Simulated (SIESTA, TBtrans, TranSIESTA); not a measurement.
# Transport through 1 layer of Ag in Rh(111), on the host's in-plane sites, first of a series

Aim: the trend of the conductance over a series that starts from 1 layer of Ag in Rh(111), on the host's in-plane sites. The current runs along the third cell vector; the first and last atoms are layers of the leads.

Main program and level: SIESTA 5.4.2, TranSIESTA 5.4.2 and TBtrans 5.4.2; LDA, numerical atomic orbitals (DZP), PseudoDojo norm-conserving files converted to PSML; Green functions with half-infinite leads, in the first sound run; inputs show where later runs differ.

This is a report of a sequence of runs, with most program output left out.

## (1) Set-up

The cell holds 15 atoms: 14 Rh and 1 Ag. Cell: a = 2.708 Å, b = 2.708 Å, c = 33.771 Å, α = 90.0°, β = 90.0°, γ = 60.0°. Regions: left electrode layer, 3 atoms (3 Rh); scattering region, 9 atoms (8 Rh and 1 Ag); right electrode layer, 3 atoms (3 Rh). The structure's axis is c.

As a file:

```xyz
15
Lattice="2.7082 0.0000 0.0000 1.3541 2.3454 0.0000 0.0000 0.0000 33.7706" Properties=species:S:1:pos:R:3 pbc="T T T"
Rh    0.0000    0.0000    1.1056
Rh    1.3541    0.7818    3.3169
Rh    2.7082    1.5636    5.5281
Rh    0.0000    0.0000    7.7394
Rh    1.3541    0.7818    9.9506
Rh    2.7082    1.5636   12.1619
Ag    0.0000    0.0000   14.6741
Rh    1.3541    0.7818   17.1862
Rh    2.7082    1.5636   19.3975
Rh    0.0000    0.0000   21.6087
Rh    1.3541    0.7818   23.8200
Rh    2.7082    1.5636   26.0312
Rh    0.0000    0.0000   28.2425
Rh    1.3541    0.7818   30.4538
Rh    2.7082    1.5636   32.6650
```

## (2) One principal layer of the lead

The half-infinite leads enter through self-energies, which come from the Hamiltonian of one bulk principal layer. This run also gives the lead's Fermi level, to which the junction is matched.

The input, ELEC.fdf:

```
SystemLabel ELEC
NumberOfAtoms 3
NumberOfSpecies 2
%block ChemicalSpeciesLabel
  1 45 Rh
  2 47 Ag
%endblock ChemicalSpeciesLabel
LatticeConstant 1.0 Ang
%block LatticeVectors
  2.708219 0.000000 0.000000
  1.354109 2.345386 0.000000
  0.000000 0.000000 6.633755
%endblock LatticeVectors
AtomicCoordinatesFormat Ang
%block AtomicCoordinatesAndAtomicSpecies
  0.000000 0.000000 1.105626 1
  1.354109 0.781795 3.316877 1
  2.708219 1.563591 5.528129 1
%endblock AtomicCoordinatesAndAtomicSpecies
XC.Functional LDA
XC.Authors PW92
PAO.BasisSize DZP
PAO.EnergyShift 0.01 Ry
PAO.SplitNorm 0.15
Mesh.Cutoff 300 Ry
ElectronicTemperature 300 K
Spin non-polarized
MaxSCFIterations 200
SCF.MustConverge true
SCF.DM.Tolerance 0.0001
SCF.H.Tolerance 0.001 eV
SCF.Mixer.Method Pulay
SCF.Mixer.Weight 0.05
SCF.Mixer.History 10
WriteMullikenPop 1
%block kgrid.MonkhorstPack
  10 0 0 0.0
  0 10 0 0.0
  0 0 14 0.0
%endblock kgrid.MonkhorstPack
Diag.ParallelOverK true
TS.HS.Save true
TS.DE.Save true
```

Started as:

```sh
$ OMP_NUM_THREADS=1 mpirun -n 4 siesta ELEC.fdf > s0.lead.out
```

Elapsed: 10 s, on 4 MPI ranks of Arm Neoverse V2, shared host; peak memory 0.71 GiB.

Numbers from this step:

| Item | Value |
| --- | --- |
| free energy | -9574.6413 eV |
| Fermi energy | -3.468 eV |
| orbitals | 57 |
| largest coupling past the next principal layer | 0 eV |

SIESTA lists orbital radii in bohr. The longest on the lead's atoms, 7.18 bohr, is 3.80 Å, so two such orbitals overlap up to 7.60 Å; the nearest atoms of layers two apart are 8.98 Å apart. The projectors of the pseudopotentials let the Hamiltonian reach a little farther than the overlap.

A principal layer may touch only the next one. The stored Hamiltonian has no element past the next layer.

## (3) Self-consistent junction, 0 V, 15 atoms, case layers 1

This step: LDA, numerical atomic orbitals (DZP), PseudoDojo norm-conserving files converted to PSML; open system by non-equilibrium Green functions (TranSIESTA 5.4.2).

Now the junction itself. A periodic cycle gives a start, then the density is found from Green functions with open boundaries, summed on a complex contour that starts below the deepest valence shell.

The input, DEV.fdf:

```
SystemLabel DEV
NumberOfAtoms 15
NumberOfSpecies 2
%block ChemicalSpeciesLabel
  1 45 Rh
  2 47 Ag
%endblock ChemicalSpeciesLabel
LatticeConstant 1.0 Ang
%block LatticeVectors
  2.708219 0.000000 0.000000
  1.354109 2.345386 0.000000
  0.000000 0.000000 33.770628
%endblock LatticeVectors
AtomicCoordinatesFormat Ang
%block AtomicCoordinatesAndAtomicSpecies
  0.000000 0.000000 1.105626 1
  1.354109 0.781795 3.316877 1
  2.708219 1.563591 5.528129 1
  0.000000 0.000000 7.739380 1
  1.354109 0.781795 9.950632 1
  2.708219 1.563591 12.161883 1
  0.000000 0.000000 14.674062 2
  1.354109 0.781795 17.186241 1
  2.708219 1.563591 19.397493 1
  0.000000 0.000000 21.608744 1
  1.354109 0.781795 23.819996 1
  2.708219 1.563591 26.031247 1
  0.000000 0.000000 28.242499 1
  1.354109 0.781795 30.453750 1
  2.708219 1.563591 32.665002 1
%endblock AtomicCoordinatesAndAtomicSpecies
XC.Functional LDA
XC.Authors PW92
PAO.BasisSize DZP
PAO.EnergyShift 0.01 Ry
PAO.SplitNorm 0.15
Mesh.Cutoff 300 Ry
ElectronicTemperature 300 K
Spin non-polarized
MaxSCFIterations 200
SCF.MustConverge true
SCF.DM.Tolerance 0.002
SCF.H.Tolerance 0.03 eV
TS.SCF.DM.Tolerance 0.0001
TS.SCF.H.Tolerance 2.205e-04 Ry
SCF.Mixer.Method Pulay
SCF.Mixer.Weight 0.05
SCF.Mixer.History 10
WriteMullikenPop 1
%block kgrid.MonkhorstPack
  10 0 0 0.0
  0 10 0 0.0
  0 0 2 0.0
%endblock kgrid.MonkhorstPack
%block TS.Elecs
  Left
  Right
%endblock TS.Elecs
%block TS.Elec.Left
  HS ELEC.TSHS
  DM-init bulk
  chemical-potential Left
  semi-inf-direction -A3
  electrode-position 1
  bulk true
  Eta 0.0001 eV
  Out-of-core true
  tbt.Out-of-core false
%endblock TS.Elec.Left
%block TS.Elec.Right
  HS ELEC.TSHS
  DM-init bulk
  chemical-potential Right
  semi-inf-direction +A3
  electrode-position end -1
  bulk true
  Eta 0.0001 eV
  Out-of-core true
  tbt.Out-of-core false
%endblock TS.Elec.Right
%block TS.ChemPots
  Left
  Right
%endblock TS.ChemPots
%block TS.ChemPot.Left
  mu V/2
  contour.eq
    begin
      C-Left
      T-Left
    end
%endblock TS.ChemPot.Left
%block TS.Contour.C-Left
  part circle
  from -110.0 eV + V/2 to -10 kT + V/2
  points 40
  method g-legendre
%endblock TS.Contour.C-Left
%block TS.Contour.T-Left
  part tail
  from prev to inf
  points 10
  method g-fermi
%endblock TS.Contour.T-Left
%block TS.ChemPot.Right
  mu -V/2
  contour.eq
    begin
      C-Right
      T-Right
    end
%endblock TS.ChemPot.Right
%block TS.Contour.C-Right
  part circle
  from -110.0 eV - V/2 to -10 kT - V/2
  points 40
  method g-legendre
%endblock TS.Contour.C-Right
%block TS.Contour.T-Right
  part tail
  from prev to inf
  points 10
  method g-fermi
%endblock TS.Contour.T-Right
TS.Elecs.Neglect.Principal true
TS.Contours.Eq.Pole 2.5 eV
%block TS.Contours.nEq
  neq
%endblock TS.Contours.nEq
%block TS.Contour.nEq.neq
  part line
  from -|V|/2 - 5 kT to |V|/2 + 5 kT
  delta 0.02 eV
  method mid-rule
%endblock TS.Contour.nEq.neq
Diag.ParallelOverK true
SaveElectrostaticPotential true
DM.UseSaveDM true
SolutionMethod transiesta
TS.Voltage 0 eV
TS.SCF.dQ.Converge false
TS.Contours.nEq.Eta 0.005 eV
```

Started as:

```sh
$ OMP_NUM_THREADS=1 mpirun -n 4 siesta DEV.fdf > s0.scf0.out
```

The job ended after 2.9 min (4 MPI ranks; peak memory 0.99 GiB).

This step gave:

```
orbitals                         : 285
excess charge of the open region : 4.72e-4 e
```

The open region is not held to a fixed charge; it ends 4.7e-4 electron over neutrality, which is small.

## (4) Transmission at zero bias, 15 atoms, case layers 1

This step: LDA, numerical atomic orbitals (DZP), PseudoDojo norm-conserving files converted to PSML; open system by non-equilibrium Green functions (TBtrans 5.4.2).

With the Hamiltonian fixed, the transmission follows on an energy grid along the real axis; no further self-consistency is needed.

The input, TBT.fdf:

```
TS.Voltage 0 eV
%block TBT.k
  18 0 0 0.0
  0 18 0 0.0
  0 0 1 0.0
%endblock TBT.k
%block TBT.Contour.line
  from -1.02 eV to 1.02 eV
  delta 0.04 eV
  method mid-rule
%endblock TBT.Contour.line
TBT.T.Bulk true
TBT.DOS.Gf true
TBT.T.Eig 0
TBT.Elecs.Eta 0.0001 eV
%include DEV.fdf
```

Started as:

```sh
$ OMP_NUM_THREADS=1 mpirun -n 4 tbtrans TBT.fdf > s0.tbt0.out
```

Run time: 48 s. Hardware: 4 MPI ranks; peak memory 0.23 GiB.

This step gave:

* transmission at the Fermi level: 0.7646
* open channels of the lead: 1.777
* conductance: 0.7853 G₀
* conductance per area: 9.58e14 S/m²

One spin. The transmission by energy, zero at the Fermi level:

energy (eV), transmission and a bar from the least value:
```
   -1.000      0.667 ##################
   -0.960      0.700 #####################
   -0.920      0.674 ###################
   -0.880      0.628 ###############
   -0.800      0.601 #############
   -0.720      0.640 ################
   -0.640      0.573 ##########
   -0.600      0.584 ###########
   -0.520      0.664 ##################
   -0.440      0.700 #####################
   -0.360      0.687 ####################
   -0.320      0.719 #######################
   -0.240      0.711 ######################
   -0.160      0.739 #########################
   -0.120      0.771 ###########################
   -0.040      0.802 ##############################
    0.000      0.765 ###########################
    0.040      0.798 ##############################
    0.120      0.800 ##############################
    0.160      0.800 ##############################
    0.240      0.697 #####################
    0.280      0.745 #########################
    0.320      0.688 ####################
    0.360      0.650 #################
    0.440      0.606 #############
    0.520      0.567 ##########
    0.600      0.514 #####
    0.640      0.483 ###
    0.720      0.469 #
    0.800      0.469 #
    0.880      0.453 
    0.920      0.460 #
    1.000      0.505 ####
```

At the mean Fermi level; k in fractions of b1, b2. Transmission by k, the first 40 of 164 rows:

```
      k1         k2    weight       t
 -0.4444   3.46e-17  0.006173   1.098
 -0.3889  -1.04e-17  0.006173   1.008
 -0.3333  -5.46e-19  0.006173   1.157
 -0.2778   7.43e-18  0.006173  0.9885
 -0.2222   1.73e-17  0.006173  0.9069
 -0.1667  -2.73e-19  0.006173  0.7454
 -0.1111   8.65e-18  0.006173  0.5243
-0.05556   4.33e-18  0.006173  0.2503
       0          0  0.003086   0.717
     0.5  -5.15e-18  0.003086   1.042
 -0.4444    0.05556  0.006173  0.1326
 -0.3889    0.05556  0.006173  0.7859
 -0.3333    0.05556  0.006173  0.9954
 -0.2778    0.05556  0.006173  0.9426
 -0.2222    0.05556  0.006173  0.9464
 -0.1667    0.05556  0.006173   0.824
 -0.1111    0.05556  0.006173  0.6425
-0.05556    0.05556  0.006173  0.4471
       0    0.05556  0.006173  0.2503
 0.05556    0.05556  0.006173  0.2503
  0.1111    0.05556  0.006173  0.4471
  0.1667    0.05556  0.006173  0.6425
  0.2222    0.05556  0.006173   0.824
  0.2778    0.05556  0.006173  0.9463
  0.3333    0.05556  0.006173  0.9422
  0.3889    0.05556  0.006173  0.9954
  0.4444    0.05556  0.006173   0.786
     0.5    0.05556  0.006173  0.1327
 -0.4444     0.1111  0.006173  0.7907
 -0.3889     0.1111  0.006173  0.3094
 -0.3333     0.1111  0.006173  0.9059
 -0.2778     0.1111  0.006173  0.9865
 -0.2222     0.1111  0.006173  0.8803
 -0.1667     0.1111  0.006173  0.8644
 -0.1111     0.1111  0.006173  0.7531
-0.05556     0.1111  0.006173  0.6425
       0     0.1111  0.006173  0.5244
 0.05556     0.1111  0.006173  0.4471
  0.1111     0.1111  0.006173  0.5243
  0.1667     0.1111  0.006173  0.6425
```

Mulliken DOS an atom, one spin over height of the atomic layer and energy from the Fermi level.

Values in states/eV, 22 rows by 9 columns, each cell a mean:
```
0.27 0.25 0.27 0.07 0.27 0.25 0.27 0.25 0.27
0.27 0.25 0.28 0.06 0.28 0.25 0.26 0.31 0.37
0.43 0.35 0.39 0.07 0.39 0.35 0.40 0.50 0.60
0.65 0.51 0.46 0.08 0.46 0.51 0.61 0.58 0.59
0.79 0.77 0.62 0.09 0.62 0.78 0.75 0.70 0.82
1.06 1.04 0.75 0.09 0.75 1.02 0.98 1.04 1.09
1.34 1.17 0.81 0.10 0.81 1.16 1.25 1.15 1.19
1.22 1.03 0.86 0.11 0.86 1.03 1.17 1.09 1.12
1.01 1.05 0.94 0.11 0.94 1.06 0.96 0.87 0.93
0.77 1.02 1.02 0.13 1.02 1.02 0.73 0.70 0.80
0.70 0.83 0.92 0.13 0.92 0.83 0.66 0.78 0.76
0.58 0.62 0.88 0.13 0.87 0.63 0.56 0.69 0.70
0.56 0.51 0.75 0.13 0.75 0.51 0.54 0.55 0.60
0.61 0.56 0.74 0.14 0.74 0.56 0.58 0.50 0.58
0.72 0.66 0.87 0.15 0.87 0.66 0.70 0.57 0.69
0.71 0.69 0.89 0.15 0.89 0.69 0.68 0.70 0.77
0.60 0.61 0.91 0.17 0.91 0.62 0.59 0.69 0.70
0.59 0.67 0.88 0.17 0.88 0.67 0.57 0.66 0.65
0.54 0.64 0.86 0.18 0.86 0.64 0.52 0.60 0.55
0.55 0.67 0.92 0.19 0.92 0.67 0.53 0.62 0.51
0.66 0.66 0.89 0.20 0.90 0.66 0.63 0.71 0.74
0.79 0.68 0.85 0.20 0.85 0.68 0.76 0.71 0.76
```
Columns: height of the atomic layer (Å) from 7.74 to 26.0 (not evenly spaced); rows upwards: energy from the Fermi level (eV) from -1 to 1.

One spin. The open channels of the lead by energy, zero at the Fermi level:

```
energy (eV)  open channels of the lead
     -1.000                       1.84
     -0.920                       1.89
     -0.800                       1.68
     -0.720                       1.67
     -0.600                       1.74
     -0.520                       1.81
     -0.440                       1.85
     -0.320                       1.78
     -0.240                       1.68
     -0.160                       1.67
     -0.040                       1.77
      0.000                       1.78
      0.040                       1.91
      0.160                       1.89
      0.240                       1.90
      0.320                       2.04
      0.440                       1.92
      0.520                       1.56
      0.600                       1.28
      0.720                      0.965
      0.800                      0.989
      0.920                      0.647
      1.000                      0.620
```

One spin; device region. The density of states, device by energy, zero at the Fermi level; read off at these points:

energy (eV), density of states, device (states/eV) and a bar from the least value:
```
   -1.000       6.22 ##################
   -0.920       6.75 ####################
   -0.800       5.78 ################
   -0.720       5.40 ###############
   -0.600       6.01 #################
   -0.520       5.74 ################
   -0.440       6.62 ####################
   -0.320       5.99 #################
   -0.240       5.00 #############
   -0.160       4.66 ############
   -0.040       5.63 ################
    0.000       6.31 ###################
    0.040       6.58 ####################
    0.160       7.55 ########################
    0.240       7.71 ########################
    0.280       8.98 #############################
    0.320       8.25 ##########################
    0.440       9.16 ##############################
    0.520       7.75 ########################
    0.600       6.05 ##################
    0.720       4.01 #########
    0.800       3.50 #######
    0.920       1.68 
    0.960       2.46 ###
    1.000       1.99 #
```

The conductance is 0.785 G0. By hand: With G0 = 2e²/h = 77.48 µS, G = 0.785 × 77.48 µS = 60.8 µS, a resistance of 16.4 kΩ a cell. Per area that is a resistance of 0.00104 Ω µm², or 0.593 fΩ m² once the contact resistance of the lead's 1.818 channels (thermal mean) is taken off.

## (5) The junction at zero bias, 15 atoms, case layers 2

This step: LDA, numerical atomic orbitals (DZP), PseudoDojo norm-conserving files converted to PSML; open system by non-equilibrium Green functions (TranSIESTA 5.4.2).

System of this step: 2 layers of Ag in Rh(111), on the host's in-plane sites. The cell holds 15 atoms: 13 Rh and 2 Ag. Its edges and angles: a = 2.708 Å, b = 2.708 Å, c = 34.372 Å, α = 90.0°, β = 90.0°, γ = 60.0°. Regions: left electrode layer, 3 atoms (3 Rh); scattering region, 9 atoms (7 Rh and 2 Ag); right electrode layer, 3 atoms (3 Rh). The structure's axis is c.

Changed here: layers 2.

Changes to DEV.fdf since step 3:

```diff
@@ -11,3 +11,3 @@
   1.354109 2.345386 0.000000
-  0.000000 0.000000 33.770628
+  0.000000 0.000000 34.372482
 %endblock LatticeVectors
@@ -22,10 +22,10 @@
   0.000000 0.000000 14.674062 2
-  1.354109 0.781795 17.186241 1
-  2.708219 1.563591 19.397493 1
-  0.000000 0.000000 21.608744 1
-  1.354109 0.781795 23.819996 1
-  2.708219 1.563591 26.031247 1
-  0.000000 0.000000 28.242499 1
-  1.354109 0.781795 30.453750 1
-  2.708219 1.563591 32.665002 1
+  1.354109 0.781795 17.487168 2
+  2.708219 1.563591 19.999347 1
+  0.000000 0.000000 22.210599 1
+  1.354109 0.781795 24.421850 1
+  2.708219 1.563591 26.633102 1
+  0.000000 0.000000 28.844353 1
+  1.354109 0.781795 31.055605 1
+  2.708219 1.563591 33.266856 1
 %endblock AtomicCoordinatesAndAtomicSpecies
```

Started as:

```sh
$ OMP_NUM_THREADS=1 mpirun -n 4 siesta DEV.fdf > s1.scf0.out
```

Wall time 4.1 min (4 MPI ranks); peak memory 0.98 GiB.

The open region is not held to a fixed charge; it ends 6.7e-4 electron over neutrality, which is small.

## (6) Transmission at zero bias, 15 atoms, case layers 2

This step: LDA, numerical atomic orbitals (DZP), PseudoDojo norm-conserving files converted to PSML; open system by non-equilibrium Green functions (TBtrans 5.4.2).

TBT.fdf is that of step 4.

Started as:

```sh
$ OMP_NUM_THREADS=1 mpirun -n 4 tbtrans TBT.fdf > s1.tbt0.out
```

Elapsed: 48 s, on 4 MPI ranks; peak memory 0.18 GiB.

One spin. The transmission by energy, zero at the Fermi level:

```
energy (eV)  transmission
     -1.000         0.420
     -0.920         0.435
     -0.880         0.423
     -0.800         0.411
     -0.720         0.481
     -0.640         0.498
     -0.600         0.502
     -0.520         0.524
     -0.440         0.497
     -0.360         0.453
     -0.320         0.460
     -0.240         0.474
     -0.160         0.493
     -0.120         0.523
     -0.080         0.544
     -0.040         0.519
      0.000         0.530
      0.040         0.539
      0.120         0.571
      0.160         0.539
      0.200         0.556
      0.240         0.505
      0.320         0.553
      0.360         0.544
      0.440         0.493
      0.520         0.483
      0.600         0.440
      0.640         0.439
      0.720         0.539
      0.760         0.547
      0.800         0.518
      0.880         0.469
      0.920         0.457
      1.000         0.470
```

The conductance is 0.533 G0, 32 % under that of the case layers 1. Per area that is a resistance of 0.00154 Ω µm², or 1.09 fΩ m² once the contact resistance of the lead's 1.818 channels (thermal mean) is taken off.

## (7) The junction at zero bias, 15 atoms, case layers 3

This step: LDA, numerical atomic orbitals (DZP), PseudoDojo norm-conserving files converted to PSML; open system by non-equilibrium Green functions (TranSIESTA 5.4.2).

System of this step: 3 layers of Ag in Rh(111), on the host's in-plane sites. The cell holds 15 atoms: 12 Rh and 3 Ag. Cell: a = 2.708 Å, b = 2.708 Å, c = 34.974 Å, α = 90.0°, β = 90.0°, γ = 60.0°. Regions: left electrode layer, 3 atoms (3 Rh); scattering region, 9 atoms (6 Rh and 3 Ag); right electrode layer, 3 atoms (3 Rh). The structure's axis is c.

Changed here: layers 3.

Changes to DEV.fdf since step 5:

```diff
@@ -11,3 +11,3 @@
   1.354109 2.345386 0.000000
-  0.000000 0.000000 34.372482
+  0.000000 0.000000 34.974337
 %endblock LatticeVectors
@@ -23,9 +23,9 @@
   1.354109 0.781795 17.487168 2
-  2.708219 1.563591 19.999347 1
-  0.000000 0.000000 22.210599 1
-  1.354109 0.781795 24.421850 1
-  2.708219 1.563591 26.633102 1
-  0.000000 0.000000 28.844353 1
-  1.354109 0.781795 31.055605 1
-  2.708219 1.563591 33.266856 1
+  2.708219 1.563591 20.300274 2
+  0.000000 0.000000 22.812453 1
+  1.354109 0.781795 25.023705 1
+  2.708219 1.563591 27.234956 1
+  0.000000 0.000000 29.446208 1
+  1.354109 0.781795 31.657459 1
+  2.708219 1.563591 33.868711 1
 %endblock AtomicCoordinatesAndAtomicSpecies
```

Started as:

```sh
$ OMP_NUM_THREADS=1 mpirun -n 4 siesta DEV.fdf > s2.scf0.out
```

Elapsed: 3.9 min, on 4 MPI ranks; peak memory 0.99 GiB.

The open region is not held to a fixed charge; it ends 5.8e-4 electron over neutrality, which is small.

## (8) T(E) at 0 V, 15 atoms, case layers 3

This step: LDA, numerical atomic orbitals (DZP), PseudoDojo norm-conserving files converted to PSML; open system by non-equilibrium Green functions (TBtrans 5.4.2).

TBT.fdf is that of step 6.

Started as:

```sh
$ OMP_NUM_THREADS=1 mpirun -n 4 tbtrans TBT.fdf > s2.tbt0.out
```

The job ended after 48 s (4 MPI ranks; peak memory 0.19 GiB).

One spin. Transmission against energy, zero at the Fermi level:

```
energy (eV)  transmission
     -1.000         0.445
     -0.920         0.450
     -0.880         0.413
     -0.800         0.389
     -0.720         0.416
     -0.640         0.463
     -0.600         0.482
     -0.520         0.454
     -0.440         0.462
     -0.360         0.472
     -0.320         0.464
     -0.240         0.473
     -0.160         0.547
     -0.120         0.547
     -0.040         0.534
      0.000         0.542
      0.040         0.525
      0.120         0.535
      0.160         0.539
      0.240         0.478
      0.280         0.513
      0.320         0.485
      0.360         0.472
      0.440         0.532
      0.480         0.538
      0.520         0.500
      0.600         0.435
      0.640         0.419
      0.720         0.414
      0.800         0.444
      0.880         0.495
      0.920         0.471
      1.000         0.478
```

The conductance is 0.534 G0, 32 % under that of the case layers 1. Per area that is a resistance of 0.00153 Ω µm², or 1.08 fΩ m² once the contact resistance of the lead's 1.818 channels (thermal mean) is taken off.

(Part 1 of 2 ends here.)

[Logs are printed without paths, hosts, clocks, repeated set-up lines and the standing remarks that a program may print on its own settings, such as how far it seeks lower states.]

[Hosts, paths, dates, database ids (printed as entryN), source tags and the programs' standing remarks are cut or masked in the printed files.]
